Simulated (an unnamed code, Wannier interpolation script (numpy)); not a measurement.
# 2H ZrS2 monolayer: topological class of the filled bands

Aim: the topological invariants of the filled bands of 2H ZrS2 monolayer with spin–orbit coupling.

Main program and level: unnamed code; PBE, plane waves, spinors with spin–orbit coupling.

### Step 1. Starting point

The cell holds 3 atoms: 1 Zr and 2 S. Cell: a = 3.567 Å, b = 3.567 Å, c = 16.630 Å, α = 90.0°, β = 90.0°, γ = 120.0°. own sheet built from covalent radii, 13 A of vacuum; start for a relaxation. Vacuum lies along c.

 

### Step 2. Coarse relaxation

The built sheet is only a guess, so atoms and in-plane cell are relaxed first, cheaply: no spin–orbit coupling and a coarse mesh. The height of the cell is held.

input.yaml

```yaml
crystal:
  lattice:
    - [3.5672, 0.0, 0.0]
    - [-1.7836, 3.089286, 0.0]
    - [0.0, 0.0, 16.63]
  atoms:
    - { symbol: Zr, position: [0.0, 0.0, 0.5] }
    - { symbol: S, position: [0.33333333, 0.66666667, 0.60903524] }
    - { symbol: S, position: [0.33333333, 0.66666667, 0.39096476] }
kpoints:
  mp_grid: { grid: [6, 6, 1] }
scf:
  occupations: { method: fermi_dirac, width: 0.05 }
  max_iter: 100
  lower_state_search: "off"
hamiltonian:
  xc: pbe
  pseudopotentials: { kind: paw, paw: { folder: soft_1 } }
relax:
  adjacent_minimum: "off"
  f_tol: 0.05
  max_steps: 40
  cell: { fix: [c, alpha, beta] }
```

On the command line:

```
dft run input.yaml --threads 4 --pin off --max-ram 10240MiB --backend cpu --events-out ev --progress --plain --runs-dir out
```

Numbers of over 12 decimals in the logs are rounded to 6 here.

The log of the run:

```text
Engine: dft, x86_64-unknown-linux-gnu
Pseudopotentials: kind: paw
Pseudopotential: Zr, paw, valence charge 12, recommended cutoff 420 eV (normal), soft_1/Zr.paw
Pseudopotential: S, paw, valence charge 6, recommended cutoff 420 eV (normal), soft_1/S.paw
Functional definition: PBE
  parameter kappa = 0.804
  parameter beta = 0.066725
  exchange = pbe_x(kappa = kappa, mu = beta*pi^2/3)
[...]
F+E_penalty+E_count = -5992.10486255 eV   max|allowed force component| = 7.919e-3 eV/Å   (the final SCF, on the basis selected at the relaxed cell)
  cell:  # Å, volume = 184.1357 Å³
    - [3.575671, 0, 0.0]
    - [-1.787836, 3.096622, 0.0]
    - [0.0, 0.0, 16.63]
  atoms:
    - { symbol: Zr, position: [3.7007434429898756e-17, 3.2895496857430816e-17, 0.5] }
    - { symbol: S, position: [0.333333, 0.666667, 0.594539] }
    - { symbol: S, position: [0.333333, 0.666667, 0.405461] }
[key lines of the parts left out:]
SCF converged after 6 iterations
Free energy (F): -5992.104863 eV
Fermi energy:    -1.337525 eV
P = ⅓ Tr σ = -0.0117 GPa (-0.117 kbar)
```

Run time: 3 s. Hardware: 4 threads of Intel Xeon Platinum 8375C at 2.90GHz (Ice Lake), shared host; peak memory 0.47 GiB.

The steps of the relaxation:

| step | energy less that of the first step (eV) | largest force component (eV/Å) | pressure (GPa) | volume (Å³) |
| --- | --- | --- | --- | --- |
| 1 | 0.0000 | 2.7529 | -3.98 | 183.26 |
| 2 | -0.6902 | 0.6090 | -0.72 | 182.76 |
| 3 | -0.7157 | 0.1781 | 0.32 | 183.62 |
| 4 | -0.7180 | 0.0080 | -0.01 | 184.14 |
| 5* | -0.7180 | 0.0079 | -0.01 | 184.14 |

Relaxation steps marked * repeat the geometry before them on a plane-wave basis chosen anew for their cell, so energy and pressure can jump there.

Forces are held to the 12 operations that the run works with; a distortion that breaks them can't arise in this run.

```csv
cell as run,before,after,change
a (Å),3.567,3.576,+0.2 %
b (Å),3.567,3.576,+0.2 %
```

The atoms that moved most (Å, along periodic axes as changes of fractional coordinates times the final cell, across vacuum about the mean position):

| atom | dx | dy | dz | length |
| --- | --- | --- | --- | --- |
| S2 | 0.000 | 0.000 | -0.241 | 0.241 |
| S3 | 0.000 | 0.000 | 0.241 | 0.241 |

The relaxed structure:

```cif
data_structure
_symmetry_space_group_name_H-M 'P 1'
_symmetry_Int_Tables_number 1
_cell_length_a 3.5757
_cell_length_b 3.5757
_cell_length_c 16.6300
_cell_angle_alpha 90.000
_cell_angle_beta 90.000
_cell_angle_gamma 120.000
_cell_volume 184.14
loop_
_atom_site_label
_atom_site_type_symbol
_atom_site_fract_x
_atom_site_fract_y
_atom_site_fract_z
_atom_site_occupancy
Zr1 Zr 0.00000 0.00000 0.50000 1
S2 S 0.33333 0.66667 0.59454 1
S3 S 0.33333 0.66667 0.40546 1
```

### Step 3. Relaxation

A finer mesh and a tighter force limit carry the relaxation on; a new start also renews the basis for the changed cell.

input.yaml, the sections that differ from step 2:

```yaml
crystal:
  lattice:
    - [3.5756714498, 0.0, 0.0]
    - [-1.7878357249, 3.0966223111, 0.0]
    - [0.0, 0.0, 16.63]
  atoms:
    - { symbol: Zr, position: [0.0, 0.0, 0.5] }
    - { symbol: S, position: [0.3333333333, 0.6666666667, 0.5945392626] }
    - { symbol: S, position: [0.3333333333, 0.6666666667, 0.4054607374] }
kpoints:
  mp_grid: { grid: [8, 8, 1] }
relax:
  adjacent_minimum: "off"
  f_tol: 0.01
  max_steps: 60
  cell: { fix: [c, alpha, beta] }
# scf, hamiltonian: as in step 2
```

The log of the run:

```text
[...]
Crystal: 3 atoms, lattice volume = 184.136 Å³
Basis set: ecut = 420 eV, 3505 PW (Γ), exchange–correlation on 48×48×240 points (8 copies of the dense FFT grid, shifted against one another)
Bands: 16, of which v1, the nominal top of the filled ones, is band 12 counted from 1 (11 counted from 0)
Symmetry: 12 space group operations
[...]
k-points: 10 of 64 (time reversal used)
[...]
P = ⅓ Tr σ = -0.0128 GPa (-0.128 kbar)
--- Relaxed structure (1 steps of the walk, 1 accepted, 1 SCFs on fresh bases) ---
[...]
cell:  # Å, volume = 184.1357 Å³
    - [3.575671, 0.0, 0.0]
    - [-1.787836, 3.096622, 0.0]
    - [0.0, 0.0, 16.63]
  atoms:
    - { symbol: Zr, position: [0, -2.878355989888598e-17, 0.5] }
    - { symbol: S, position: [0.333333, 0.666667, 0.5945392626] }
    - { symbol: S, position: [0.333333, 0.666667, 0.4054607374] }
[key lines of the parts left out:]
SCF converged after 5 iterations
Free energy (F): -5992.105115 eV
Fermi energy:    -1.344259 eV
```

It took 1.8 s on 4 threads; peak memory 0.47 GiB.

Little changed from the start: no atom moved by 0.005 Å and no cell edge by 0.1 %.

### Step 4. The state with spin–orbit coupling, the unnamed code

Spin–orbit coupling can change the order of the bands, so the run uses two-component states.

input.yaml

```yaml
crystal:
  lattice:
    - [3.5756714498, 0.0, 0.0]
    - [-1.7878357249, 3.0966223111, 0.0]
    - [0.0, 0.0, 16.63]
  atoms:
    - { symbol: Zr, position: [0.0, 0.0, 0.5] }
    - { symbol: S, position: [0.3333333333, 0.6666666667, 0.5945392626] }
    - { symbol: S, position: [0.3333333333, 0.6666666667, 0.4054607374] }
kpoints:
  mp_grid: { grid: [7, 7, 1] }
  band_path:
    path:
      - [0.0, 0.0, 0.0]
      - [0.5, 0.0, 0.0]
      - [0.3333333333, 0.3333333333, 0.0]
      - [0.0, 0.0, 0.0]
    npoints: 15
scf:
  occupations: { method: fermi_dirac, width: 0.05 }
  n_extra_bands: 14
  max_iter: 120
  lower_state_search: "off"
hamiltonian:
  xc: pbe
  pseudopotentials: { kind: paw_fr, paw: { folder: soft_1 } }
magnetization:
  noncollinear: true
  spin_orbit: true
output:
  write_bands: true
  eigenvalues: true
checkpoint:
  write: ck
```

The log of the run:

```text
[...]
non-collinear run that drives no moment, with spin-orbit: no starting moment large enough to seed its density (crystal.atoms[].spin), no starting occupations that ask for one, no magnetisation constraint and no magnetic field, so the semilocal B_xc is pinned to zero
Crystal: 3 atoms, lattice volume = 184.136 Å³
Basis set: ecut = 420 eV, 3505 PW (Γ)
[...]
k-point 0: bands = [... 20 lower, -2.4119, -2.4119, -2.1171, -2.1171, 0.6077, 0.6077, 1.8941, 1.8941, ... 10 higher]
  k-point 1: bands = [... 20 lower, -2.7457, -2.7457, -1.8841, -1.8841, 0.1558, 0.1558, 1.8955, 1.8955, ... 10 higher]
  k-point 2: bands = [... 20 lower, -2.8063, -2.8063, -2.0258, -2.0258, -0.6627, -0.6627, 1.9061, 1.9061, ... 10 higher]
  k-point 7: bands = [... 20 lower, -3.3614, -3.3170, -2.2954, -2.2925, -0.4791, -0.4065, 1.5055, 1.5203, ... 10 higher]
[key lines of the parts left out:]
SCF converged after 8 iterations
Magnetization: |M| = 0.0000 μB,  M = (+0.0000, +0.0000, +0.0000) μB
Free energy (F): -5992.972222 eV
Fermi energy:    -1.343561 eV
```

Wall time 11 s (4 threads); peak memory 0.82 GiB; 40 s of CPU time.

Numbers from this step:

| Property | Result |
| --- | --- |
| Fermi energy | -1.344 eV |
| gap, the smaller of mesh and path | 0.973 eV |

The run, held to time reversal, converged; its Fermi energy lies at -1.34 eV on this program's zero.

### Step 5. Topological invariants

The run restarts from the converged density, follows the filled states over planes of the zone, and reads parities where the symmetry of the state allows it.

input.yaml, the sections that differ from step 4:

```yaml
kpoints:
  mp_grid: { grid: [7, 7, 1] }
checkpoint:
  read: ck
output:
  topological_invariants: true
# crystal, scf, hamiltonian, magnetization: as in step 4
```

The log of the run:

```text
[...]
Crystal: 3 atoms, lattice volume = 184.136 Å³
Basis set: ecut = 420 eV, 3505 PW (Γ)
Bands: 38, of which v1, the nominal top of the filled ones, is band 24 counted from 1 (23 counted from 0)
Symmetry: 12 space group operations + 12 with time reversal
[...]
k-points: 8 of 49 (time reversal used)
[...]
--- Topological invariants of the lowest 24 bands, as many as the electrons (of this functional, at the state reached) ---
  two sampled axes: the sheet's index is ν = 0
  bands 24 and 25 are separated throughout the plane, as estimated from the states at the SCF's k-points
  smallest direct gap kept (no minimum is searched for): 1.1451 eV, known to 7.8e-4 eV, at k = (0.1890, 0.6176, 0.0000) in reciprocal vectors
  plane       ν
  k3 = 0      0
[key lines of the parts left out:]
Converged-ψ floor refinement (derivative, response, wavefunction or occupation consumer): ⟨swp⟩=8.2  Hψ=2739  notcnv=0
SCF converged after 3 iterations
Magnetization: |M| = 0.0000 μB,  M = (+0.0000, +0.0000, +0.0000) μB
Free energy (F): -5992.972222 eV
Fermi energy:    -1.343536 eV
```

It took 9.8 s on 4 threads; peak memory 0.83 GiB; 36 s of CPU time.

Planes of the zone:

| normal | place | result |
| --- | --- | --- |
| b3 | centre | ν = 0 |

The Z₂ index is 0: no edge states are protected by time reversal.

### Step 6. Outcome

| Property | Result |
| --- | --- |
| direct gap between filled and empty bands | open |
| Z₂ index of the sheet | 0 |

The Z₂ index is 0: no edge states are protected by time reversal.

[Logs and program files are shortened in this print: banners, set-up blocks, solver, clock and traceback lines can be left out without a mark of their own.]

[Logs are printed without paths, hosts, clocks, repeated set-up lines and the standing remarks that a program may print on its own settings, such as how far it seeks lower states.]

[Hosts, paths, dates, database ids (printed as entryN), source tags and the programs' standing remarks are cut or masked in the printed files.]

[Where a cell is said to come from a database of computed structures, the database is the Materials Project.]

[Lattice constants of own cells that a recipe calls measured were typed without a cited source.]
